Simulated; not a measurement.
# Simulated STM of Cu(100)-p(2x2)-N, hollow site, part 3 of 3

Aim: Tersoff-Hamann images and vacuum spectra of Cu(100)-p(2x2)-N, hollow site.

Plane-wave DFT, PBE-D3(BJ), built-in PAW (the session's first sound run).

So far, work function, upper face (eV): step 2 (relaxation) 4.95; step 3 (band densities for the images) 4.92.

**4. Another functional: hamiltonian.xc = "r2scan"**

This step: plane-wave DFT, r2SCAN, built-in PAW; Tersoff-Hamann images, but for the change named below.

The geometry is kept and the functional is r2SCAN; other changes against the main runs: but for the change named below files, cutoff 420 → 500 and no dispersion term, which doesn't act on the electrons.

Contents of input.yaml:

```yaml
crystal:
  lattice:
    - [5.1053109602, 0.0, 0.0]
    - [0.0, 5.1053109602, 0.0]
    - [0.0, 0.0, 23.4287608199]
  atoms:
    - { symbol: Cu, position: [0.25, 0.25, 0.3628019452] }
    - { symbol: Cu, position: [0.25, 0.75, 0.3628019452] }
    - { symbol: Cu, position: [0.75, 0.25, 0.3628019452] }
    - { symbol: Cu, position: [0.75, 0.75, 0.3628019452] }
    - { symbol: Cu, position: [0.0, 0.0, 0.4398440054] }
    - { symbol: Cu, position: [0.0, 0.5, 0.4398440054] }
    - { symbol: Cu, position: [0.5, 0.0, 0.4398440054] }
    - { symbol: Cu, position: [0.5, 0.5, 0.4398440054] }
    - { symbol: Cu, position: [0.25, 0.25, 0.5150771455] }
    - { symbol: Cu, position: [0.25, 0.75, 0.5150963073] }
    - { symbol: Cu, position: [0.75, 0.25, 0.5150963073] }
    - { symbol: Cu, position: [0.75, 0.75, 0.5176437209] }
    - { symbol: Cu, position: [-0.0056456418, -0.0056456418, 0.5929807111] }
    - { symbol: Cu, position: [-0.0056456418, 0.5056456418, 0.5929807111] }
    - { symbol: Cu, position: [0.5056456418, -0.0056456418, 0.5929807111] }
    - { symbol: Cu, position: [0.5056456418, 0.5056456418, 0.5929807111] }
    - { symbol: "N", position: [0.25, 0.25, 0.6131338794] }
kpoints:
  mp_grid: { grid: [12, 12, 1] }
hamiltonian:
  xc: r2scan
scf:
  occupations: { method: fermi_dirac, width: 0.05 }
  convergence: { dr2_threshold: 1.0e-09 }
  n_extra_bands: 33
efield:
  axis: 3
  dipole_correction: true
  ramp_position: 0.97
  ramp_width: 0.06
output:
  band_densities: [{ e_range: [-0.5, 0] }, { e_range: [0, 0.5] }]
  write_potential: true
  write_density: true
  volumetric_format: npy
```

Run with:

```console
$ dft run input.yaml --threads 4 --pin off --max-ram 12288MiB --backend cpu --events-out ev --progress --plain --runs-dir out
```

Numbers of over 12 decimals in the logs are rounded to 6 here.

What it wrote:

```text
[...]
Crystal: 17 atoms, lattice volume = 610.652 Å³
Basis set: ecut = 500 eV, 15537 PW (Γ), exchange–correlation on 160×160×720 points (64 copies of the dense FFT grid, shifted against one another)
Bands: 188, of which v1, the nominal top of the filled ones, is band 155 counted from 1 (154 counted from 0)
Symmetry: 8 space group operations
[...]
k-points: 28 of 144
[...]
SCF iter   1: F=—  HF=-106478.926433 eV  |F-HF|=—  |Δ(HF+E_count)|=         —  Δρ=2.37e-2  dr2=2.05e0  dr2_τ=6.94e-2  ethr=1.77e-3  p=-0.038 e·Å  D=-1.12e-2 V/Å  ΔV_dip=0.26 eV  dr2_dipole=5.88e-2  V_vac-E_F(+/−)=5.07/4.80 eV  ⟨swp⟩=7.8  Hψ=22249  notcnv=0  defer=430
[...]
SCF iter  19: F=-106478.650389 eV  HF=-106478.650389 eV  |F-HF|=1.02e-9  |Δ(HF+E_count)|=  7.28e-10  Δρ=1.34e-7  dr2=1.12e-10  dr2_τ=3.40e-13  ethr=1.00e-12  p=-0.071 e·Å  D=-2.11e-2 V/Å  ΔV_dip=0.49 eV  dr2_dipole=3.58e-13  V_vac-E_F(+/−)=4.97/4.48 eV  ⟨swp⟩=5.1  Hψ=13430  notcnv=0
SCF 1 converged in 19 iterations: F = -106478.650389 eV  dr2 = 1.12e-10
[...]
SCF converged after 19 iterations
an eigenvalue changed by more than its tolerance at an iteration that met the thresholds in force, so the SCF went on 2 times, its first undamped step at iteration 16: the last check found none over its tolerance
Free energy (F): -106478.650389 eV
[...]
Internal energy: -106478.617235 eV  (E = F + TS)
E sigma→0 (E₀):  -106478.633812 eV
Entropy (-TS):   -0.033154 eV (-1.950 meV/atom)
Fermi energy:    2.054762 eV
Dipole field:    D = -0.021124 V/Å  (p = -0.071287 e·Å, saw-weighted, corrected)
Work function:   Φ+ = 4.9742 eV   Φ− = 4.4793 eV
[...]
--- Band table (eV; the first three rows and the last of 28) ---
  k-point 0: bands = [... 151 lower, 1.6814, 1.7350, 1.7350, 1.7701, 1.8915, 2.0014, 2.0014, 2.3422, ... 29 higher]
  k-point 1: bands = [... 151 lower, 1.2448, 1.6139, 1.7980, 1.8137, 2.0680, 2.1353, 2.4063, 2.5661, ... 29 higher]
  k-point 2: bands = [... 151 lower, 1.2056, 1.4005, 1.9285, 1.9791, 2.2930, 2.4199, 2.5963, 3.3109, ... 29 higher]
  k-point 27: bands = [... 151 lower, 0.7769, 1.1293, 1.7903, 1.7903, 2.2045, 2.2837, 3.7575, 3.7575, ... 29 higher]
--- Band densities, each state counted as filled ---
  window                                       electrons  max residual (eV)  cut levels
  e_range: [-0.5, 0]                            2.819444             2.0e-6           0
  e_range: [0, 0.5]                             2.319444             4.9e-6           0
```

Run time: 3.6 min. Hardware: 4 threads of Intel Xeon Platinum 8559C (Emerald Rapids), shared host; peak memory 6.4 GiB.

This step gave:

```
energy at zero smearing        : -106478.6338 eV
work function, upper face      : 4.974 eV
work function, lower face      : 4.479 eV
dipole along the normal        : -0.07129 e·Å
decay constant at -0.5 V       : 1.290 Å⁻¹
decay constant at +0.5 V       : 1.266 Å⁻¹
step between the vacuum levels : 0.4949 eV
```

Tip height over the top atom over a1 and a2. Constant current at the density 7.218e-05 e/Å^3, sample bias -0.5 V.

Ten even steps from '0' (2.25 Å) to '9' (2.76 Å):
```
44444444444433333334
33332223333333333333
33211111233333333333
32110001123333333333
22100000122333333333
32110001123333333333
33211111233333333333
33332223333333333333
44444444444433333334
45555555554433323334
55667776655433222334
56778887765432111234
56789998765431101134
57899999875421000124
57899999875421000124
57899999875421000124
56789998765431101134
56778887765432111234
55667776655433222334
45555555554433323334
```
Columns: a1 from 0 to 0.95; rows upwards: a2 from 0 to 0.95.

Tip height over the top atom over a1 and a2. Constant current at the density 6.173e-05 e/Å^3, sample bias +0.5 V.

Ten even steps from '0' (2.34 Å) to '9' (2.71 Å):
```
33344444333221111122
23333433332211111112
22333333322110000011
22333333322110000011
22333333322110000011
22333333322110000011
22333333322110000011
23333433332211111112
33344444333221111122
34455555443322222223
44566666544332222233
45677877654333333333
56788988765433333334
56789998765433333334
56899999865443333344
56789998765433333334
56788988765433333334
45677877654333333333
44566666544332222233
34455555443322222223
```
Columns: a1 from 0 to 0.95; rows upwards: a2 from 0 to 0.95.

The work function comes to 4.97 eV, +0.05 eV from the first level.

**5. Another functional: hamiltonian.xc = "rpbe"**

This step: plane-wave DFT, RPBE, built-in PAW; Tersoff-Hamann images, but for the change named below.

The geometry is kept and the functional is RPBE; other changes against the main runs: but for the change named below files and no dispersion term, which doesn't act on the electrons.

Edit input.yaml of step 4 so:

```diff
@@ -26,3 +26,3 @@
 hamiltonian:
-  xc: r2scan
+  xc: rpbe
 scf:
```

What it wrote:

```text
[...]
Crystal: 17 atoms, lattice volume = 610.652 Å³
Basis set: ecut = 420 eV, 11887 PW (Γ)
Bands: 188, of which v1, the nominal top of the filled ones, is band 155 counted from 1 (154 counted from 0)
Symmetry: 8 space group operations
[...]
k-points: 28 of 144
[...]
SCF iter   1: F=—  HF=-106466.503676 eV  |F-HF|=—  |Δ(HF+E_count)|=         —  Δρ=6.10e-3  dr2=2.14e-1  ethr=1.77e-3  p=-0.038 e·Å  D=-1.12e-2 V/Å  ΔV_dip=0.26 eV  dr2_dipole=1.66e-2  V_vac-E_F(+/−)=4.61/4.34 eV  ⟨swp⟩=7.5  Hψ=21940  notcnv=0  defer=401
[...]
SCF iter  13: F=-106466.500184 eV  HF=-106466.500184 eV  |F-HF|=8.44e-10  |Δ(HF+E_count)|=   8.22e-9  Δρ=2.84e-7  dr2=4.87e-10  ethr=1.00e-12  p=-0.063 e·Å  D=-1.88e-2 V/Å  ΔV_dip=0.44 eV  dr2_dipole=4.13e-11  V_vac-E_F(+/−)=4.74/4.31 eV  ⟨swp⟩=16.6  Hψ=28828  notcnv=0
SCF 1 converged in 13 iterations: F = -106466.500184 eV  dr2 = 4.87e-10
[...]
SCF converged after 13 iterations
Free energy (F): -106466.500184 eV
[...]
Internal energy: -106466.464883 eV  (E = F + TS)
E sigma→0 (E₀):  -106466.482533 eV
Entropy (-TS):   -0.035301 eV (-2.077 meV/atom)
Fermi energy:    2.307589 eV
Dipole field:    D = -0.018763 V/Å  (p = -0.063318 e·Å, saw-weighted, corrected)
Work function:   Φ+ = 4.7449 eV   Φ− = 4.3053 eV
[...]
--- Band table (eV; the first three rows and the last of 28) ---
  k-point 0: bands = [... 151 lower, 1.9399, 1.9927, 1.9927, 2.0405, 2.1352, 2.2717, 2.2717, 2.5534, ... 29 higher]
  k-point 1: bands = [... 151 lower, 1.5398, 1.8768, 2.0664, 2.0699, 2.3360, 2.3677, 2.6179, 2.8014, ... 29 higher]
  k-point 2: bands = [... 151 lower, 1.5121, 1.6718, 2.1914, 2.2328, 2.5518, 2.6426, 2.8027, 3.5115, ... 29 higher]
  k-point 27: bands = [... 151 lower, 1.0952, 1.4407, 2.0623, 2.0623, 2.4574, 2.5266, 3.9372, 3.9372, ... 29 higher]
--- Band densities, each state counted as filled ---
  window                                       electrons  max residual (eV)  cut levels
  e_range: [-0.5, 0]                            3.152778             2.3e-6           0
  e_range: [0, 0.5]                             2.541667             9.0e-6           0
```

Wall time 87 s (4 threads); peak memory 4.5 GiB; 5.6 min of CPU time.

This step gave:

| Property | Result |
| --- | --- |
| energy at zero smearing | -106466.4825 eV |
| work function, upper face | 4.745 eV |
| work function, lower face | 4.305 eV |
| dipole along the normal | -0.06332 e·Å |
| decay constant at -0.5 V | 1.234 Å⁻¹ |
| decay constant at +0.5 V | 1.219 Å⁻¹ |
| step between the vacuum levels | 0.4396 eV |

Tip height over the top atom over a1 and a2. Constant current at the density 9.775e-05 e/Å^3, sample bias -0.5 V.

Ten even steps from '_' (2.27 Å) to '@' (2.75 Å):
```
========================--------====
------::::::::------==------------==
--::::..____..::::------------------
--::..________..::------------------
--::..________..::------------------
--::::..____..::::------------------
------::::::::------==------------==
========================--------====
==++++++++++++++++====------------==
++****########****++==--::::::::--==
++**##%%%%%%%%##**++==--::....::--==
++##%%@@@@@@@@%%##++==::..____..::==
++##%%@@@@@@@@%%##++==::________::==
++##%%@@@@@@@@%%##++==::________::==
++##%%@@@@@@@@%%##++==::..____..::==
++**##%%%%%%%%##**++==--::....::--==
++****########****++==--::::::::--==
==++++++++++++++++====------------==
```
Columns: a1 from 0 to 0.944; rows upwards: a2 from 0 to 0.944.

Tip height over the top atom over a1 and a2. Constant current at the density 7.138e-05 e/Å^3, sample bias +0.5 V.

Ten even steps from '_' (2.40 Å) to '@' (2.73 Å):
```
....::::::::::::........________....
......................____________..
......________......________________
....____________....________________
....____________....________________
......________......________________
......................____________..
....::::::::::::........________....
::::--========--::::................
::--==++****++==--::................
--==**##%%%%##**==--::....____....::
==++##%%@@@@%%##++==::..________..::
==**%%@@@@@@@@%%**==::..________..::
==**%%@@@@@@@@%%**==::..________..::
==++##%%@@@@%%##++==::..________..::
--==**##%%%%##**==--::....____....::
::--==++****++==--::................
::::--========--::::................
```
Columns: a1 from 0 to 0.944; rows upwards: a2 from 0 to 0.944.

The work function comes to 4.74 eV, -0.18 eV from the first level.

**6. The same run with other settings**

This step: plane-wave DFT, PBE-D3(BJ), built-in PAW; Tersoff-Hamann images.

A run with a changed input: it repeats the earlier run that gave the images with kpoints.mp_grid.grid from [12, 12, 1] to [3, 3, 1]; its output block differs too.

Edit input.yaml of step 5 so:

```diff
@@ -24,5 +24,6 @@
 kpoints:
-  mp_grid: { grid: [12, 12, 1] }
+  mp_grid: { grid: [3, 3, 1] }
 hamiltonian:
-  xc: rpbe
+  xc: pbe
+  dispersion: d3bj
 scf:
```

What it wrote:

```text
[...]
Crystal: 17 atoms, lattice volume = 610.652 Å³
Basis set: ecut = 420 eV, 11887 PW (Γ)
Bands: 188, of which v1, the nominal top of the filled ones, is band 155 counted from 1 (154 counted from 0)
Symmetry: 8 space group operations
[...]
k-points: 3 of 9
[...]
SCF iter   1: F=—  HF=-106387.954533 eV  |F-HF|=—  |Δ(HF+E_count)|=         —  Δρ=4.04e-3  dr2=4.75e-1  ethr=1.77e-3  p=-0.038 e·Å  D=-1.12e-2 V/Å  ΔV_dip=0.26 eV  dr2_dipole=8.93e-2  V_vac-E_F(+/−)=4.69/4.43 eV  ⟨swp⟩=7.7  Hψ=2352  notcnv=0  defer=43
[...]
SCF iter  14: F=-106387.944770 eV  HF=-106387.944769 eV  |F-HF|=2.21e-8  |Δ(HF+E_count)|=   5.24e-8  Δρ=4.17e-7  dr2=7.59e-10  ethr=1.00e-12  p=-0.069 e·Å  D=-2.05e-2 V/Å  ΔV_dip=0.48 eV  dr2_dipole=2.72e-11  V_vac-E_F(+/−)=4.93/4.46 eV  ⟨swp⟩=17.7  Hψ=2830  notcnv=0
SCF 1 converged in 14 iterations: F = -106387.944770 eV  dr2 = 7.59e-10
[...]
SCF converged after 14 iterations
Free energy (F): -106387.944770 eV
[...]
Internal energy: -106387.900800 eV  (E = F + TS)
E sigma→0 (E₀):  -106387.922785 eV
Entropy (-TS):   -0.043970 eV (-2.586 meV/atom)
Fermi energy:    2.146730 eV
Dipole field:    D = -0.020447 V/Å  (p = -0.069003 e·Å, saw-weighted, corrected)
Work function:   Φ+ = 4.9343 eV   Φ− = 4.4553 eV
[...]
--- Band table (eV) ---
  k-point 0: bands = [... 151 lower, 1.7345, 1.8142, 1.8305, 1.8305, 1.9949, 2.0604, 2.0604, 2.3666, ... 29 higher]
  k-point 1: bands = [... 151 lower, 1.5312, 1.5409, 2.3130, 2.4211, 2.4525, 3.0769, 3.1174, 3.7023, ... 29 higher]
  k-point 2: bands = [... 151 lower, 0.9780, 1.4140, 1.7032, 1.9014, 2.2237, 2.9395, 3.6453, 3.7327, ... 29 higher]
--- Band densities, each state counted as filled ---
  window                                       electrons  max residual (eV)  cut levels
  e_range: [-0.5, 0]                            3.333333             2.1e-6           0
  e_range: [0, 0.5]                             3.777778             7.5e-5           0
```

Wall time 9.4 s (4 threads); peak memory 1.7 GiB; 36 s of CPU time.

| quantity | this run | earlier run | difference |
| --- | --- | --- | --- |
| work function, upper face (eV) | 4.934 | 4.923 | 0.011 |
| work function, lower face (eV) | 4.455 | 4.483 | -0.027 |
| dipole along the normal (e·Å) | -0.06900 | -0.06347 | -0.0055 |
| decay constant at -0.5 V (Å⁻¹) | 1.445 | 1.259 | 0.19 |
| corrugation at -0.5 V, setpoint from 2.5 Å (Å) | 0.5693 | 0.5037 | 0.066 |
| decay constant at +0.5 V (Å⁻¹) | 1.229 | 1.245 | -0.016 |
| corrugation at +0.5 V, setpoint from 2.5 Å (Å) | 0.2980 | 0.3113 | -0.013 |

What moves beyond 0.01 in its unit (for the dipole 0.5 % and 5e-5 e·Å, for corrugations under 0.1 Å a tenth of their size): decay constant at -0.5 V (+0.186 Å⁻¹), dipole along the normal (-0.00553 e·Å), corrugation at -0.5 V, setpoint from 2.5 Å (+0.0655 Å), work function, lower face (-0.0273 eV) and decay constant at +0.5 V (-0.0161 Å⁻¹), among others.

The change shows in the results, which are not taken further.

**7. The same run with other settings**

Another changed input: it repeats the earlier run that gave the images with scf.occupations.method from fermi_dirac to gaussian and scf.occupations.width from 0.05 to 0.2; its output block differs too.

Edit input.yaml of step 6 so:

```diff
@@ -24,3 +24,3 @@
 kpoints:
-  mp_grid: { grid: [3, 3, 1] }
+  mp_grid: { grid: [12, 12, 1] }
 hamiltonian:
@@ -29,3 +29,3 @@
 scf:
-  occupations: { method: fermi_dirac, width: 0.05 }
+  occupations: { method: gaussian, width: 0.2 }
   convergence: { dr2_threshold: 1.0e-09 }
```

What it wrote:

```text
[...]
Crystal: 17 atoms, lattice volume = 610.652 Å³
Basis set: ecut = 420 eV, 11887 PW (Γ)
Bands: 188, of which v1, the nominal top of the filled ones, is band 155 counted from 1 (154 counted from 0)
Symmetry: 8 space group operations
[...]
k-points: 28 of 144
[...]
SCF iter   1: F=—  HF=-106388.216187 eV  |F-HF|=—  |Δ(HF+E_count)|=         —  Δρ=2.93e-3  dr2=1.36e-1  ethr=1.77e-3  p=-0.038 e·Å  D=-1.12e-2 V/Å  ΔV_dip=0.26 eV  dr2_dipole=8.53e-3  V_vac-E_F(+/−)=4.73/4.46 eV  ⟨swp⟩=8.6  Hψ=23700  notcnv=0  defer=100
[...]
SCF iter  13: F=-106388.229047 eV  HF=-106388.229047 eV  |F-HF|=3.20e-9  |Δ(HF+E_count)|=   4.44e-9  Δρ=3.60e-7  dr2=5.14e-10  ethr=1.00e-12  p=-0.064 e·Å  D=-1.88e-2 V/Å  ΔV_dip=0.44 eV  dr2_dipole=7.36e-12  V_vac-E_F(+/−)=4.93/4.49 eV  ⟨swp⟩=16.6  Hψ=23129  notcnv=0
SCF 1 converged in 13 iterations: F = -106388.229047 eV  dr2 = 5.14e-10
[...]
SCF converged after 13 iterations
Free energy (F): -106388.229047 eV
[...]
Internal energy: -106388.138691 eV  (E = F + TS)
E sigma→0 (E₀):  -106388.183869 eV
Entropy (-TS):   -0.090356 eV (-5.315 meV/atom)
Fermi energy:    2.130516 eV
Dipole field:    D = -0.018840 V/Å  (p = -0.063578 e·Å, saw-weighted, corrected)
Work function:   Φ+ = 4.9317 eV   Φ− = 4.4903 eV
[...]
--- Band table (eV; the first three rows and the last of 28) ---
  k-point 0: bands = [... 151 lower, 1.7707, 1.8227, 1.8227, 1.8686, 1.9634, 2.1023, 2.1023, 2.3815, ... 29 higher]
  k-point 1: bands = [... 151 lower, 1.3677, 1.7070, 1.8946, 1.8991, 2.1673, 2.1997, 2.4462, 2.6296, ... 29 higher]
  k-point 2: bands = [... 151 lower, 1.3415, 1.5000, 2.0190, 2.0603, 2.3842, 2.4739, 2.6312, 3.3400, ... 29 higher]
  k-point 27: bands = [... 151 lower, 0.9212, 1.2734, 1.8866, 1.8866, 2.2865, 2.3488, 3.7624, 3.7624, ... 29 higher]
--- Band densities, each state counted as filled ---
  window                                       electrons  max residual (eV)  cut levels
  e_range: [-0.5, 0]                            3.152778             3.6e-6           0
  e_range: [0, 0.5]                             2.597222             3.0e-5           0
```

The job ended after 90 s (4 threads; peak memory 4.5 GiB; 5.8 min of CPU time).

| quantity | this run | earlier run | difference |
| --- | --- | --- | --- |
| work function, upper face (eV) | 4.932 | 4.923 | 0.0085 |
| work function, lower face (eV) | 4.490 | 4.483 | 0.0078 |
| dipole along the normal (e·Å) | -0.06358 | -0.06347 | -1.1e-4 |
| decay constant at -0.5 V (Å⁻¹) | 1.260 | 1.259 | 0.0014 |
| corrugation at -0.5 V, setpoint from 2.5 Å (Å) | 0.5368 | 0.5037 | 0.033 |
| decay constant at +0.5 V (Å⁻¹) | 1.244 | 1.245 | -0.0011 |
| corrugation at +0.5 V, setpoint from 2.5 Å (Å) | 0.3524 | 0.3113 | 0.041 |

What moves beyond 0.01 in its unit (for the dipole 0.5 % and 5e-5 e·Å, for corrugations under 0.1 Å a tenth of their size): corrugation at +0.5 V, setpoint from 2.5 Å (+0.0411 Å) and corrugation at -0.5 V, setpoint from 2.5 Å (+0.0331 Å).

The change shows in the results, which are not taken further.

**8. Results**

```yaml
work_function: 4.92 eV
filled_states_sample_bias_minus_0p1_v_setpoint_the_mean_density_at_2p5_a: corrugation 0.51 Å, highest over N
filled_states_sample_bias_minus_0p1_v_setpoint_the_mean_density_at_4_a: corrugation 0.38 Å, highest over N
filled_states_sample_bias_minus_0p5_v_setpoint_the_mean_density_at_2p5_a: corrugation 0.50 Å, highest over N
filled_states_sample_bias_minus_0p5_v_setpoint_the_mean_density_at_4_a: corrugation 0.21 Å, highest over N
filled_states_sample_bias_minus_1_v_setpoint_the_mean_density_at_2p5_a: corrugation 0.48 Å, highest over N
filled_states_sample_bias_minus_1_v_setpoint_the_mean_density_at_4_a: corrugation 0.18 Å, highest over N
empty_states_sample_bias_plus_0p1_v_setpoint_the_mean_density_at_2p5_a: corrugation 0.37 Å, highest over N
empty_states_sample_bias_plus_0p1_v_setpoint_the_mean_density_at_4_a: corrugation 0.20 Å, highest over N
empty_states_sample_bias_plus_0p5_v_setpoint_the_mean_density_at_2p5_a: corrugation 0.31 Å, highest over N
empty_states_sample_bias_plus_0p5_v_setpoint_the_mean_density_at_4_a: corrugation 0.24 Å, highest over N
empty_states_sample_bias_plus_1_v_setpoint_the_mean_density_at_2p5_a: corrugation 0.19 Å, highest over N
empty_states_sample_bias_plus_1_v_setpoint_the_mean_density_at_4_a: corrugation 0.17 Å, highest over Cu
```

**Reading.** The bright spots lie over N in the filled states and over N or, by bias and height, over Cu in the empty states, with corrugations from 0.17 to 0.51 Å. Between 3 and 5 Å the density falls as exp(−2κz) with κ from 1.19 to 1.27 Å⁻¹, so the current drops by a factor of 11 to 13 per ångström. Windows of 0.1 eV or less hold few states of the mesh, so their images are sensitive to sampling. The Tersoff-Hamann model takes an s-wave tip and leaves out forces between tip and sample. Images nearer than 3 Å are at the edge of what it can describe. The in-plane cell was held at the value typed in, not relaxed.

[Logs are printed without paths, hosts, clocks, repeated set-up lines and the standing remarks that a program may print on its own settings, such as how far it seeks lower states.]

[Hosts, paths, dates, database ids (printed as entryN), source tags and the programs' standing remarks are cut or masked in the printed files.]
